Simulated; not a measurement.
## 3-layer 1T-ZrS2 (AA) in a perpendicular field

What dipole does a perpendicular field induce in the 3-layer 1T-ZrS2 (AA), and does the gap follow? A positive field points along +c.

Main program and level: unnamed code; plane-wave DFT, PBE-D3(BJ), built-in PAW.

Report form: the programs' logs are mostly left out.

**1. The starting structure**

The cell holds 9 atoms: 6 S and 3 Zr. Cell: a = 3.680 Å, b = 3.680 Å, c = 61.952 Å, α = 90.0°, β = 90.0°, γ = 120.0°. Regions: layer 1: 1T-ZrS2, 3 atoms (2 S and 1 Zr); layer 2: 1T-ZrS2, 3 atoms (2 S and 1 Zr); layer 3: 1T-ZrS2, 3 atoms (2 S and 1 Zr). Vacuum lies along c.

As a file:

```cif
data_structure
_symmetry_space_group_name_H-M 'P 1'
_symmetry_Int_Tables_number 1
_cell_length_a 3.6800
_cell_length_b 3.6800
_cell_length_c 61.9524
_cell_angle_alpha 90.000
_cell_angle_beta 90.000
_cell_angle_gamma 120.000
_cell_volume 726.58
loop_
_atom_site_label
_atom_site_type_symbol
_atom_site_fract_x
_atom_site_fract_y
_atom_site_fract_z
_atom_site_occupancy
S1 S 0.66667 0.33333 0.37529 1
Zr2 Zr 0.00000 0.00000 0.40072 1
S3 S 0.33333 0.66667 0.42615 1
S4 S 0.66667 0.33333 0.47457 1
Zr5 Zr 0.00000 0.00000 0.50000 1
S6 S 0.33333 0.66667 0.52543 1
S7 S 0.66667 0.33333 0.57385 1
Zr8 Zr 0.00000 0.00000 0.59928 1
S9 S 0.33333 0.66667 0.62471 1
```

**2. Relaxing the slab**

The starting cell is a guess, so the in-plane lattice and the atoms are relaxed first, with the slab cut off from its images along the normal.

input.yaml reads:

```yaml
crystal:
  lattice:
    - [3.68, 0.0, 0.0]
    - [-1.84, 3.1869734859, 0.0]
    - [0.0, 0.0, 61.9524123884]
  atoms:
    - { symbol: S, position: [0.6666666667, 0.3333333333, 0.3752880494] }
    - { symbol: Zr, position: [0.0, 0.0, 0.4007172781] }
    - { symbol: S, position: [0.3333333333, 0.6666666667, 0.4261465068] }
    - { symbol: S, position: [0.6666666667, 0.3333333333, 0.4745707713] }
    - { symbol: Zr, position: [0.0, 0.0, 0.5] }
    - { symbol: S, position: [0.3333333333, 0.6666666667, 0.5254292287] }
    - { symbol: S, position: [0.6666666667, 0.3333333333, 0.5738534932] }
    - { symbol: Zr, position: [0.0, 0.0, 0.5992827219] }
    - { symbol: S, position: [0.3333333333, 0.6666666667, 0.6247119506] }
  periodic: [true, true, false]
kpoints:
  mp_grid: { grid: [12, 12, 1] }
hamiltonian:
  xc: pbe
  dispersion: d3bj
scf:
  occupations: { method: fermi_dirac, width: 0.05 }
  convergence: { dr2_threshold: 1.0e-09 }
relax:
  f_tol: 0.004
  max_steps: 90
  cell: {}
output:
  write_potential: true
  write_density: true
  volumetric_format: npy
```

The run is started by

```console
$ dft run input.yaml --threads 4 --pin off --max-ram 8192MiB --backend cpu --events-out ev --progress --plain --runs-dir out
```

Run time: 76 s. Hardware: 4 threads of Intel Xeon Platinum 8488C (Sapphire Rapids), shared host; peak memory 1.6 GiB.

The steps of the relaxation:

| step | energy less that of the first step (eV) | largest force component (eV/Å) | volume (Å³) |
| --- | --- | --- | --- |
| 1 | 0.0000 | 1.3620 | 726.58 |
| 2 | -0.3656 | 0.9166 | 712.40 |
| 3 | -0.5797 | 0.0808 | 713.40 |
| 4 | -0.6123 | 0.0594 | 709.21 |
| 5 | -0.6158 | 0.0280 | 710.11 |
| 6 | -0.6174 | 0.0079 | 710.61 |
| 7 | -0.6177 | 0.0014 | 710.60 |
| 8* | -0.6172 | 0.0013 | 710.60 |

Relaxation steps marked * repeat the geometry before them on a plane-wave basis chosen anew for their cell, so energy and pressure can jump there.

Forces are held to the 12 operations that the run works with; a distortion that breaks them can't arise in this run.

| cell as run | before | after | change |
| --- | --- | --- | --- |
| a (Å) | 3.680 | 3.639 | -1.1 % |
| b (Å) | 3.680 | 3.639 | -1.1 % |

The atoms that moved most (Å, along periodic axes as changes of fractional coordinates times the final cell, across vacuum about the mean position):

| atom | dx | dy | dz | length |
| --- | --- | --- | --- | --- |
| S9 | 0.000 | 0.000 | -0.534 | 0.534 |
| S1 | 0.000 | 0.000 | 0.534 | 0.534 |
| Zr2 | 0.000 | 0.000 | 0.422 | 0.422 |
| Zr8 | 0.000 | 0.000 | -0.422 | 0.422 |
| S7 | 0.000 | 0.000 | -0.306 | 0.306 |
| S3 | 0.000 | 0.000 | 0.306 | 0.306 |
| S4 | 0.000 | 0.000 | 0.117 | 0.117 |
| S6 | 0.000 | 0.000 | -0.117 | 0.117 |

The lattice constant a goes from 3.680 to 3.639 Å.

**3. Atoms held, field 0, start network**

A sawtooth potential applies the field, turning back in the middle of the vacuum. With the dipole correction the typed value is the field outside the slab. The induced dipole is small, so the SCF threshold is tight.

The cell differs from the one that the last finished run ended in (c 61.952 → 32.383 Å).

input.yaml reads:

```yaml
crystal:
  lattice:
    - [3.6393125008, 0.0, 0.0]
    - [-1.8196562504, 3.151737078, 0.0]
    - [0.0, 0.0, 32.3834526871]
  atoms:
    - { symbol: S, position: [0.6666666667, 0.3333333333, 0.2779197168] }
    - { symbol: Zr, position: [0.0, 0.0, 0.3230807365] }
    - { symbol: S, position: [0.3333333333, 0.6666666667, 0.3681475581] }
    - { symbol: S, position: [0.6666666667, 0.3333333333, 0.4549555507] }
    - { symbol: Zr, position: [0.0, 0.0, 0.5] }
    - { symbol: S, position: [0.3333333333, 0.6666666667, 0.5450444493] }
    - { symbol: S, position: [0.6666666667, 0.3333333333, 0.6318524419] }
    - { symbol: Zr, position: [0.0, 0.0, 0.6769192635] }
    - { symbol: S, position: [0.3333333333, 0.6666666667, 0.7220802832] }
kpoints:
  mp_grid: { grid: [18, 18, 1] }
  band_path:
    path: [[0, 0, 0], [0.5, 0, 0], [0.33333333, 0.33333333, 0], [0, 0, 0]]
    npoints: 16
hamiltonian:
  xc: pbe
  dispersion: d3bj
scf:
  occupations: { method: fermi_dirac, width: 0.02585 }
  convergence: { dr2_threshold: 1.0e-10 }
efield:
  axis: 3
  dipole_correction: true
  ramp_position: 0.97
  ramp_width: 0.06
  amplitude: 0
output:
  dos: { projected: true, e_range: [-6, 5] }
  write_potential: true
  write_density: true
  volumetric_format: npy
  elf: true
```

Run time: 24 s. Hardware: 4 threads; peak memory 1.2 GiB.

Numbers from this step:

* gap on the k-mesh: 0.9734 eV
* dipole along the normal: 2.10e-7 e·Å
* gap along the path: 0.9734 eV
* smallest direct gap along the path: 1.625 eV
* ionisation energy, upper face: 6.373 eV
* electron affinity, upper face: 5.400 eV
* gap, the smaller of path and mesh: 0.9734 eV

Running mean over a fixed 2.7 Å (it still follows the layers) of the planar mean; the ramp of the sawtooth is left out. Electron's electrostatic potential energy less the Fermi level against z:

| z (Å) | electron's electrostatic potential energy less the Fermi level (eV) |
| --- | --- |
| 3.5 | 5.88 |
| 4.0 | 5.88 |
| 4.5 | 5.88 |
| 5.0 | 5.88 |
| 5.5 | 5.87 |
| 6.0 | 5.85 |
| 6.5 | 5.75 |
| 7.0 | 5.24 |
| 7.5 | 3.70 |
| 8.0 | 1.61 |
| 8.5 | -0.618 |
| 9.0 | -3.69 |
| 9.5 | -6.91 |
| 10.0 | -8.32 |
| 10.5 | -8.58 |
| 11.0 | -8.25 |
| 11.5 | -6.55 |
| 12.0 | -3.28 |
| 12.5 | -0.606 |
| 13.0 | 0.549 |
| 13.5 | 0.677 |
| 14.0 | -0.110 |
| 14.5 | -2.30 |
| 15.0 | -5.61 |
| 15.5 | -7.96 |
| 16.0 | -8.57 |
| 16.5 | -8.50 |
| 17.0 | -7.61 |
| 17.5 | -4.83 |
| 18.0 | -1.63 |
| 18.5 | 0.176 |
| 19.0 | 0.722 |
| 19.5 | 0.389 |
| 20.0 | -1.08 |
| 20.5 | -4.06 |
| 21.0 | -7.15 |
| 21.5 | -8.39 |
| 22.0 | -8.57 |
| 22.5 | -8.16 |
| 23.0 | -6.25 |
| 23.5 | -2.89 |
| 24.0 | -0.0708 |
| 24.5 | 2.12 |
| 25.0 | 4.13 |
| 25.5 | 5.44 |
| 26.0 | 5.79 |
| 26.5 | 5.86 |
| 27.0 | 5.88 |
| 27.5 | 5.88 |
| 28.0 | 5.88 |
| 28.5 | 5.88 |
| 29.0 | 5.88 |

The density of states has structure finer than the step of the table below, so its rows give means over 0.25 eV, whole bins alone (the curve runs from -6 to 1.94 eV). Peaks (eV: height): -3.960: 11.6, -3.770: 21.9, -3.350: 13.3, -2.990: 27.6, -2.860: 27.4, -2.660: 19.7, -2.530: 16.5.

Table of density of states by energy, zero at the Fermi level of the run, which the smearing sets inside the gap; means over each step:

energy (eV), density of states (states/eV a cell) and a bar:
```
    -5.25        0.0 
    -5.00        0.4 #
    -4.75        3.7 ######
    -4.50        5.3 #########
    -4.25        9.4 ################
    -4.00        6.5 ###########
    -3.75       12.4 #####################
    -3.50        7.4 #############
    -3.25        7.4 #############
    -3.00       17.4 ##############################
    -2.75       13.8 ########################
    -2.50       12.0 #####################
    -2.25        6.8 ############
    -2.00        6.4 ###########
    -1.75       10.5 ##################
    -1.50        9.3 ################
    -1.25        7.5 #############
    -1.00        4.9 ########
    -0.75        2.3 ####
    -0.50        1.2 ##
    -0.25        0.0 
     0.00        0.0 
     0.25        0.0 
     0.50        0.7 #
     0.75        3.7 ######
     1.00        4.7 ########
     1.25        8.0 ##############
     1.50        6.1 ###########
     1.75        4.6 ########
```

Projected DOS per atom over height of the atomic layer and energy from the Fermi level. Layers: S Zr S S Zr S S Zr S from below.

Values in states/eV, 22 rows by 9 columns, each cell a mean:
```
0.15 1.23 0.15 0.14 1.19 0.14 0.15 1.23 0.15
0.23 1.93 0.22 0.22 1.91 0.22 0.22 1.93 0.23
0.18 1.22 0.18 0.19 1.29 0.19 0.18 1.22 0.18
0.10 0.63 0.10 0.11 0.66 0.11 0.10 0.63 0.10
0.00 0.00 0.00 0.00 0.00 0.00 0.00 0.00 0.00
0.00 0.00 0.00 0.00 0.00 0.00 0.00 0.00 0.00
0.10 0.01 0.09 0.17 0.00 0.17 0.09 0.01 0.10
0.50 0.05 0.49 0.44 0.08 0.44 0.49 0.05 0.50
0.97 0.17 0.97 0.90 0.18 0.90 0.97 0.17 0.97
1.45 0.33 1.42 1.26 0.33 1.26 1.42 0.33 1.45
1.29 0.32 1.19 1.26 0.35 1.26 1.19 0.32 1.29
0.82 0.38 0.81 0.97 0.44 0.97 0.81 0.38 0.82
1.58 0.93 1.63 1.58 0.90 1.58 1.63 0.93 1.58
1.84 1.78 1.81 1.73 1.69 1.73 1.81 1.78 1.84
1.11 0.73 0.72 0.99 0.84 0.99 0.72 0.73 1.11
1.76 1.07 1.25 0.90 0.60 0.90 1.25 1.07 1.76
0.54 0.56 0.96 1.09 0.71 1.09 0.96 0.56 0.54
0.54 0.72 1.05 1.00 0.84 1.00 1.05 0.72 0.54
0.28 0.36 0.40 0.46 0.47 0.46 0.40 0.36 0.28
0.00 0.00 0.00 0.02 0.02 0.02 0.00 0.00 0.00
0.00 0.00 0.00 0.00 0.00 0.00 0.00 0.00 0.00
0.00 0.00 0.00 0.00 0.00 0.00 0.00 0.00 0.00
```
Columns: height of the atomic layer (Å) from 9 to 23.4 (not evenly spaced); rows upwards: energy from the Fermi level (eV) from -5.96 to 1.87.

Electronic bands along the path, in eV, zero at the Fermi level of the run, which the smearing sets inside the gap:

| point | band 33 | band 34 | band 35 | band 36 | band 37 | band 38 | band 39 | band 40 |
| --- | --- | --- | --- | --- | --- | --- | --- | --- |
| Γ | -0.55 | -0.55 | -0.49 | -0.49 | 1.13 | 1.13 | 1.16 | 1.16 |
| halfway | -1.31 | -1.27 | -1.04 | -0.77 | 0.91 | 0.94 | 0.97 | 2.31 |
| M | -1.62 | -1.47 | -1.35 | -1.28 | 0.48 | 0.57 | 0.62 | 2.93 |
| halfway | -2.19 | -1.94 | -1.76 | -1.58 | 1.17 | 1.28 | 1.38 | 2.82 |
| K | -2.27 | -2.27 | -2.13 | -1.90 | 1.87 | 1.93 | 1.97 | 2.49 |
| halfway | -2.06 | -1.15 | -1.06 | -1.01 | 1.46 | 1.54 | 1.62 | 1.75 |
| Γ | -0.55 | -0.55 | -0.49 | -0.49 | 1.13 | 1.13 | 1.16 | 1.16 |

ELF in the ca plane at fractional y = 0.000, with atoms of Zr within 0.2 Å of it. It is the smooth field of the valence electrons, not physical close to the nuclei.

Ten even steps from '0' (0.00) to '9' (0.79), each cell a mean:
```
00000000000000000000017958920000000002885981
00000000000000000013314899512310001321599841
00000000000000001357752233247741014775233325
00000000000000012579996212589972027998521268
00000000000000014689998423799983038999742489
00000000000000013689997423699973027999632379
00000000000000002468874211368862016887311247
00000000000000000134532576324531003542367633
00000000000000000001116989821110000111798961
00000000000000000000018826930000000002962782
```
Columns run along c (16.0 Å, from fractional 0.05 to 0.55 of the cell), rows up along a (3.6 Å). Atoms in or near the plane, at fractional coordinates: Zr at (0.32, 0.00), Zr at (0.50, 0.00).

Valence density in the ca plane at fractional y = 0.000, with atoms of Zr within 0.2 Å of it. It is the smooth field of the valence electrons, not physical close to the nuclei.

Ten steps, logarithmic in the rise over the least value, from '0' (0.0 e/Å³) to '9' (3.9 e/Å³), each cell a mean:
```
00000000000000000011247999852210001124899984
00000000000000000012336898643211011234689864
00000000000000000123444565444321112344456544
00000000000000000134444433444432123444433344
00000000000000000234554333455432223455433345
00000000000000000234554333445432123455433345
00000000000000000123444444444432123444444444
00000000000000000112345777543321112334577754
00000000000000000012237999843211001224799974
00000000000000000011248999852110001125899984
```
Columns run along c (16.0 Å, from fractional 0.05 to 0.55 of the cell), rows up along a (3.6 Å). Atoms in or near the plane, at fractional coordinates: Zr at (0.32, 0.00), Zr at (0.50, 0.00).

Electrostatic potential energy in the ca plane at fractional y = 0.000, with atoms of Zr within 0.2 Å of it. With pseudopotentials it is smooth inside the atoms' cores, unlike the true potential.

Ten even steps from '0' (-59 eV) to '9' (7 eV), each cell a mean:
```
99999999999999999999984000278999999987300047
99999999999999999999986312589999999998631368
99999999999999999999998767889999999998876788
99999999999999999999999888999999999999988899
99999999999999999999889999998999999989999998
99999999999999999999999999998999999989999999
99999999999999999999998878899999999999887889
99999999999999999999987545789999999998754578
99999999999999999999985100479999999997400158
99999999999999999999973000278999999987200037
```
Columns run along c (16.0 Å, from fractional 0.05 to 0.55 of the cell; values clipped at the 3rd and 97th percentile), rows up along a (3.6 Å). Atoms in or near the plane, at fractional coordinates: Zr at (0.32, 0.00), Zr at (0.50, 0.00).

The gap is 0.97 eV, with the valence edge 6.37 eV and the conduction edge 5.40 eV under the upper vacuum level.

**4. Single point, field 0.05 V/Å**

input.yaml: that of step 3 with these lines changed.

```diff
@@ -31,5 +31,4 @@
   ramp_width: 0.06
-  amplitude: 0
+  amplitude: 0.05
 output:
-  dos: { projected: true, e_range: [-6, 5] }
   write_potential: true
@@ -37,2 +36 @@
   volumetric_format: npy
-  elf: true
```

The job ended after 24 s (4 threads; peak memory 1.1 GiB; 92 s of CPU time).

The dipole is 0.0457 e·Å, and the gap 0.943 eV.

**5. Atoms held, field -0.05 V/Å**

input.yaml: that of step 4 with these lines changed.

```diff
@@ -31,3 +31,3 @@
   ramp_width: 0.06
-  amplitude: 0.05
+  amplitude: -0.05
 output:
```

Wall time 24 s (4 threads); peak memory 1.1 GiB.

The dipole is -0.0457 e·Å, and the gap 0.943 eV.

**6. Atoms held, field 0.1 V/Å**

input.yaml: that of step 5 with these lines changed.

```diff
@@ -29,5 +29,5 @@
   dipole_correction: true
-  ramp_position: 0.97
-  ramp_width: 0.06
-  amplitude: -0.05
+  ramp_position: 0.9614
+  ramp_width: 0.0772
+  amplitude: 0.1
 output:
```

Wall time 23 s (4 threads); peak memory 1.1 GiB.

The dipole is 0.0913 e·Å, and the gap 0.879 eV.

**7. Atoms held, field -0.1 V/Å**

input.yaml: that of step 6 with these lines changed.

```diff
@@ -31,3 +31,3 @@
   ramp_width: 0.0772
-  amplitude: 0.1
+  amplitude: -0.1
 output:
```

Elapsed: 25 s, on 4 threads; peak memory 1.1 GiB; 96 s of CPU time.

The dipole is -0.0913 e·Å, and the gap 0.879 eV.

**8. Single point, field 0.2 V/Å**

input.yaml: that of step 7 with these lines changed.

```diff
@@ -31,3 +31,3 @@
   ramp_width: 0.0772
-  amplitude: -0.1
+  amplitude: 0.2
 output:
```

The job ended after 26 s (4 threads; peak memory 1.1 GiB; 1.7 min of CPU time).

The dipole is 0.183 e·Å, and the gap 0.719 eV.

**9. Atoms held, field -0.2 V/Å**

input.yaml: that of step 8 with these lines changed.

```diff
@@ -31,3 +31,3 @@
   ramp_width: 0.0772
-  amplitude: 0.2
+  amplitude: -0.2
 output:
```

The job ended after 27 s (4 threads; peak memory 1.1 GiB; 1.7 min of CPU time).

The dipole is -0.183 e·Å, and the gap 0.719 eV.

**10. Single point, field 0.3 V/Å**

input.yaml: that of step 9 with these lines changed.

```diff
@@ -29,5 +29,5 @@
   dipole_correction: true
-  ramp_position: 0.9614
-  ramp_width: 0.0772
-  amplitude: -0.2
+  ramp_position: 0.9592
+  ramp_width: 0.0816
+  amplitude: 0.3
 output:
```

Wall time 25 s (4 threads); peak memory 1.1 GiB; 96 s of CPU time.

The dipole is 0.274 e·Å, and the gap 0.548 eV.

(Continued in part 2 of 2.)

[Logs are printed without paths, hosts, clocks, repeated set-up lines and the standing remarks that a program may print on its own settings, such as how far it seeks lower states.]

[Hosts, paths, dates, database ids (printed as entryN), source tags and the programs' standing remarks are cut or masked in the printed files.]

[Maps of the electrostatic potential energy from the program leave out the sawtooth potential of an applied field or a dipole correction, so their vacuum need not be flat; planar profiles and work functions include it.]
